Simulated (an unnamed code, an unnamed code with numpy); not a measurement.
# AlN (2H polytype, cell built by hand): band edges, effective masses and transport, part 4 of 4

Wanted: the gap, valleys, effective masses and constant-relaxation-time transport of AlN (2H polytype, cell built by hand).

unnamed code; DFT r2SCAN, scalar-relativistic, plane waves, PAW; PAW set soft_1.

So far, gap on the ground-state mesh (eV): step 2 (a first look on a coarse mesh) 4.77; step 3 (relaxing cell and atoms, k-mesh 9×9×4, smearing width 0.02 eV) 4.87; step 8 (k-mesh 9×9×4, smearing width 0.01 eV, other band count) 4.87.

## Step 9: Boltzmann transport at constant relaxation time

Boltzmann transport with one relaxation time: doping only moves the chemical potential, and τ drops out of the Seebeck and Hall coefficients.

This step: DFT r2SCAN, scalar-relativistic, plane waves, PAW; PAW set soft_1 (unnamed code with numpy post-processing).

Numbers from this step:

```yaml
hole_density_of_states_mass_at_300_k: 1.7 m_e, all valleys
electron_density_of_states_mass_at_300_k: 0.308 m_e, all valleys; rough where light
gap_used: 4.874 eV
```

Rigid bands, constant relaxation time; rows that the mesh does not resolve are left out; y agrees with x. Transport, by row, the first 40 of 47 rows:

```
T (K)  doping (cm^-3, + holes)  mu - E_VBM (eV)  S x (uV/K)  S z (uV/K)  sigma/tau x (1/(Ω m s))  sigma/tau z (1/(Ω m s))  kappa_e/tau x (W/(m K s))  kappa_e/tau z (W/(m K s))  S² sigma/tau x (W/(m K² s))  S² sigma/tau z (W/(m K² s))  R_H, B along z (cm³/C)  Lorenz number (1e-8 V²/K²)  conductivity mass (m_e)  minority/majority carriers  mean S with tau ~ 1/DOS (uV/K)
  300                 -1.00e21            5.684       -33.5       -44.5                  5.71e19                  7.04e19                    4.38e14                    5.39e14                      6.41e10                      1.40e11                -0.00621                        2.56                    0.458                    1.80e-97                              32
  300                 -3.00e20            5.345       -22.7       -23.6                  2.14e19                  2.18e19                    1.55e14                    1.60e14                      1.10e10                      1.21e10                 -0.0208                        2.42                    0.393                    3.00e-91                            -9.3
  300                 -1.00e20            5.114       -44.2       -43.7                  8.03e18                  8.19e18                    5.68e13                    5.81e13                      1.57e10                      1.56e10                 -0.0625                        2.36                    0.349                    6.90e-87                           -21.5
  300                 -3.00e19            4.981       -91.1       -89.5                  2.56e18                  2.68e18                    1.67e13                    1.74e13                      2.12e10                      2.15e10                  -0.209                        2.18                    0.326                    3.90e-84                           -60.3
  300                 -3.00e18            4.871      -251.3      -249.5                  2.63e17                  2.81e17                    1.50e12                    1.58e12                      1.66e10                      1.75e10                   -2.08                        1.89                    0.314                    2.80e-81                          -207.9
  300                 -1.00e18            4.838      -342.6      -340.6                  8.79e16                  9.39e16                    4.91e11                    5.19e11                      1.03e10                      1.09e10                   -6.25                        1.86                    0.313                    2.90e-80                          -296.9
  300                 -1.00e17            4.777      -539.4      -537.3                  8.79e15                  9.40e15                    4.87e10                    5.16e10                       2.56e9                       2.71e9                   -62.6                        1.84                    0.313                    3.10e-78                          -492.6
  300                  1.00e17           0.1633       788.3       737.5                  8.09e14                  7.40e15                     4.90e9                    3.35e10                       5.02e8                       4.02e9                    55.7                         1.6                    0.938                    3.20e-78                           699.8
  300                  1.00e18           0.1036       589.9       539.2                  8.09e15                  7.39e16                    4.91e10                    3.35e11                       2.82e9                      2.15e10                    5.57                         1.6                    0.939                    3.10e-80                           501.6
  300                  3.00e18            0.075       495.4       444.9                  2.43e16                  2.21e17                    1.47e11                    1.00e12                       5.97e9                      4.37e10                    1.85                        1.61                    0.941                    3.50e-81                           407.3
  300                  1.00e19           0.0429       392.3       342.3                  8.14e16                  7.27e17                    4.95e11                    3.34e12                      1.25e10                      8.52e10                   0.554                        1.62                     0.95                    3.00e-82                           305.1
  300                  3.00e19           0.0117       299.2       250.9                  2.47e17                  2.11e18                    1.52e12                    1.00e13                      2.21e10                      1.33e11                   0.182                        1.67                    0.973                    3.00e-83                           214.5
  300                  1.00e20          -0.0289       201.3       157.6                  8.47e17                  6.39e18                    5.43e12                    3.29e13                      3.43e10                      1.59e11                  0.0529                         1.8                     1.05                    1.90e-84                           123.4
  300                  3.00e20          -0.0818       126.3        88.2                  2.61e18                  1.56e19                    1.88e13                    9.24e13                      4.17e10                      1.22e11                  0.0169                        2.08                     1.22                    8.00e-86                              56
  300                  1.00e21          -0.1764        89.3        43.6                  9.15e18                  3.45e19                    7.54e13                    2.42e14                      7.30e10                      6.55e10                 0.00805                        2.48                      1.6                    6.20e-88                             2.7
  600                 -1.00e21            5.661       -61.7         -78                  5.63e19                  6.92e19                    9.52e14                    1.16e15                      2.14e11                      4.20e11                -0.00627                        2.81                    0.465                    5.30e-49                            48.7
  600                 -3.00e20            5.338       -45.9         -48                  2.12e19                  2.17e19                    3.07e14                    3.24e14                      4.47e10                      5.01e10                 -0.0209                        2.44                    0.396                    9.00e-46                           -19.2
  600                 -1.00e20            5.104       -85.3       -84.6                  7.91e18                  8.07e18                    1.04e14                    1.07e14                      5.76e10                      5.78e10                 -0.0625                         2.2                    0.354                    2.50e-43                             -49
  600                 -3.00e19             4.96      -157.1      -155.1                  2.50e18                  2.59e18                    3.00e13                    3.10e13                      6.16e10                      6.23e10                  -0.209                           2                    0.334                    1.40e-41                          -112.2
  600                 -1.00e19            4.877        -240      -237.7                  8.46e17                  8.85e17                    9.66e12                    1.00e13                      4.87e10                      5.00e10                  -0.626                         1.9                    0.328                    2.00e-40                            -192
  600                 -3.00e18            4.804      -339.2      -336.9                  2.55e17                  2.68e17                    2.85e12                    2.96e12                      2.94e10                      3.04e10                   -2.08                        1.85                    0.326                    2.70e-39                          -289.6
  600                 -1.00e18            4.745      -432.6      -430.2                  8.53e16                  8.95e16                    9.45e11                    9.82e11                      1.60e10                      1.66e10                   -6.25                        1.84                    0.325                    2.60e-38                          -382.4
  600                 -1.00e17            4.625      -630.4        -628                  8.54e15                  8.96e15                    9.43e10                    9.80e10                       3.39e9                       3.54e9                   -62.6                        1.83                    0.325                    2.70e-36                          -579.9
  600                  1.00e17           0.3895       911.3       834.8                  8.85e14                  4.98e15                    1.47e10                    4.81e10                       7.35e8                       3.47e9                    69.8                        1.91                     1.25                    2.70e-36                           787.5
  600                  1.00e18           0.2704       712.9       636.5                  8.85e15                  4.98e16                    1.47e11                    4.81e11                       4.50e9                      2.02e10                    6.98                        1.91                     1.25                    2.70e-38                           589.2
  600                  3.00e18           0.2134       618.4       541.9                  2.66e16                  1.49e17                    4.42e11                    1.44e12                      1.02e10                      4.38e10                    2.33                        1.92                     1.25                    3.00e-39                           494.6
  600                  1.00e19           0.1506       515.1       438.7                  8.86e16                  4.95e17                    1.48e12                    4.80e12                      2.35e10                      9.52e10                     0.7                        1.92                     1.26                    2.60e-40                           391.3
  600                  3.00e19           0.0922       421.7       345.5                  2.66e17                  1.46e18                    4.45e12                    1.44e13                      4.74e10                      1.74e11                   0.235                        1.95                     1.27                    2.80e-41                           297.8
  600                  1.00e20           0.0244       322.7       246.7                  8.95e17                  4.64e18                    1.51e13                    4.75e13                      9.32e10                      2.82e11                  0.0718                        2.01                     1.32                    2.30e-42                           198.1
  600                  3.00e20          -0.0469       241.3       165.3                  2.74e18                  1.23e19                    4.68e13                    1.38e14                      1.59e11                      3.36e11                  0.0256                        2.17                     1.43                    1.90e-43                           113.8
  600                  1.00e21           -0.148       174.5       100.9                  9.55e18                  3.02e19                    1.58e14                    4.08e14                      2.91e11                      3.08e11                 0.00959                        2.44                     1.71                    8.20e-45                            38.9
  900                 -1.00e21            5.628       -87.6      -104.8                  5.54e19                  6.79e19                    1.48e15                    1.77e15                      4.25e11                      7.46e11                -0.00631                        2.94                    0.473                    1.30e-32                            40.8
  900                 -3.00e20            5.322       -75.1       -82.1                  2.08e19                  2.16e19                    4.88e14                    5.55e14                      1.17e11                      1.46e11                  -0.021                        2.69                    0.401                    2.20e-30                           -26.4
  900                 -1.00e20            5.086        -122      -122.8                  7.72e18                  7.91e18                    1.50e14                    1.61e14                      1.15e11                      1.19e11                 -0.0627                         2.2                    0.362                    1.40e-28                           -75.3
  900                 -3.00e19            4.925      -204.4      -203.4                  2.42e18                  2.50e18                    4.30e13                    4.55e13                      1.01e11                      1.03e11                  -0.209                        1.99                    0.345                    3.70e-27                          -152.4
  900                 -1.00e19            4.818        -292      -290.5                  8.19e17                  8.50e17                    1.40e13                    1.48e13                      6.99e10                      7.17e10                  -0.627                        1.92                     0.34                    4.40e-26                          -238.2
  900                 -3.00e18            4.717      -393.2      -391.5                  2.47e17                  2.57e17                    4.17e12                    4.40e12                      3.82e10                      3.93e10                   -2.09                        1.89                    0.338                    5.40e-25                          -338.6
  900                 -1.00e18             4.63      -487.1      -485.4                  8.25e16                  8.57e16                    1.39e12                    1.46e12                      1.96e10                      2.02e10                   -6.27                        1.88                    0.337                    5.00e-24                          -432.3
  900                 -1.00e17             4.45      -685.2      -683.5                  8.25e15                  8.58e15                    1.39e11                    1.46e11                       3.87e9                       4.01e9                   -62.7                        1.88                    0.337                    5.10e-22                          -630.3
  900                  1.00e17           0.6474        1004       911.1                  9.49e14                  3.56e15                    2.41e10                    6.19e10                       9.57e8                       2.95e9                    86.3                        2.24                     1.55                    5.10e-22                             848
```

Mean of the diagonal. Table of Seebeck coefficient by p-type doping:

```
p-type doping (cm^-3)  300 K (μV/K)  600 K (μV/K)  900 K (μV/K)
               1.0e17           771           886           973
               1.0e18           573           687           775
               3.0e18           479           593           680
               1.0e19           376           490           577
               3.0e19           283           396           483
               1.0e20           187           297           382
               3.0e20           114           216           295
               1.0e21          74.1           150           212
```

Density of states against energy, zero at the valence-band maximum; read off at these points:

```
energy (eV)  density of states (states/eV/cell)
     -1.500                                2.85
     -1.250                                3.58
     -1.000                                4.36
     -0.860                                5.03
     -0.750                                3.81
     -0.500                                1.95
     -0.250                               0.934
      0.000                              0.0445
      0.250                                   0
      0.500                                   0
      0.750                                   0
      1.000                                   0
      1.250                                   0
      1.500                                   0
      1.750                                   0
      2.000                                   0
      2.250                                   0
      2.500                                   0
      2.750                                   0
      3.000                                   0
      3.250                                   0
      3.500                                   0
      3.750                                   0
      4.000                                   0
      4.250                                   0
      4.500                                   0
      4.750                                   0
      5.000                               0.019
      5.250                               0.037
      5.500                               0.056
      5.750                               0.350
      6.000                               0.774
      6.250                                1.40
```

Settings: bands on 18×18×10 points, 1436 star functions (5 a point), sums on 108×108×60; no shift of the gap.

The thermal density-of-states mass of electrons, 0.31 mₑ, agrees with 0.30 mₑ from the curvature and the valley count.

## Step 10: What came out

* gap: 4.874 eV, direct
* valence-band maximum: Γ
* conduction-band minimum: Γ
* electron masses (mₑ): 0.297, 0.309, 0.309
* hole masses (mₑ): 0.252, 4.55, 4.55
* Seebeck coefficient at 300 K, p-type 1e19 cm⁻³ (x, y, z): 392, 392, 342 µV/K

What this shows: AlN (2H polytype, cell built by hand) has a direct gap of 4.87 eV at this level, from Γ to Γ, with conductivity masses of 0.30 mₑ (from the curvature) for electrons and 0.68 mₑ for holes. The conduction valley is nearly isotropic. At 1e20 cm⁻³ and 300 K the power factor over τ is larger for holes, by a factor of 4.8; equal relaxation times are assumed, which favours heavy bands. Between 1e17 and 1e18 cm⁻³ the Seebeck coefficient of holes falls by 198 µV/K, the (k/e) ln 10 = 198 µV/K a decade of a non-degenerate gas. Semilocal functionals usually give gaps that are too small, and light masses that are too light along with them. The PAW files were made for PBE, whichever functional acts on the valence electrons. The cell was built by hand with ideal stacking and relaxed free-standing, without a substrate.

Wall times in the study that this comes from, which may hold more runs than are used here (unnamed code, r2SCAN, AlN, 4 atoms, cutoff 600 eV), all on 4 threads of Intel Xeon at 2.50GHz (Skylake/Cascade Lake), shared host:

| run | k-mesh | dense mesh | runs | wall time |
| --- | --- | --- | --- | --- |
| SCF | 6×6×4 | – | 1 | 3.2 s |
| cell relaxation | 9×9×4 | – | 2 | 7.9 to 23 s each |
| SCF, dense-mesh levels and bands, from a saved state | 9×9×4 | 18×18×10 | 1 | 14 s |
| SCF and states at listed k-points, from a saved state | 9×9×4 | – | 3 | 4.7 to 13 s each |

Each time is that of one step. Some steps read the files of earlier runs, which need not all be listed here.

[Launcher and loader lines and one remark on files are left out of these logs.]

[Logs are printed without paths, hosts, clocks, repeated set-up lines and the standing remarks that a program may print on its own settings, such as how far it seeks lower states.]

[Hosts, paths, dates, database ids (printed as entryN), source tags and the programs' standing remarks are cut or masked in the printed files.]
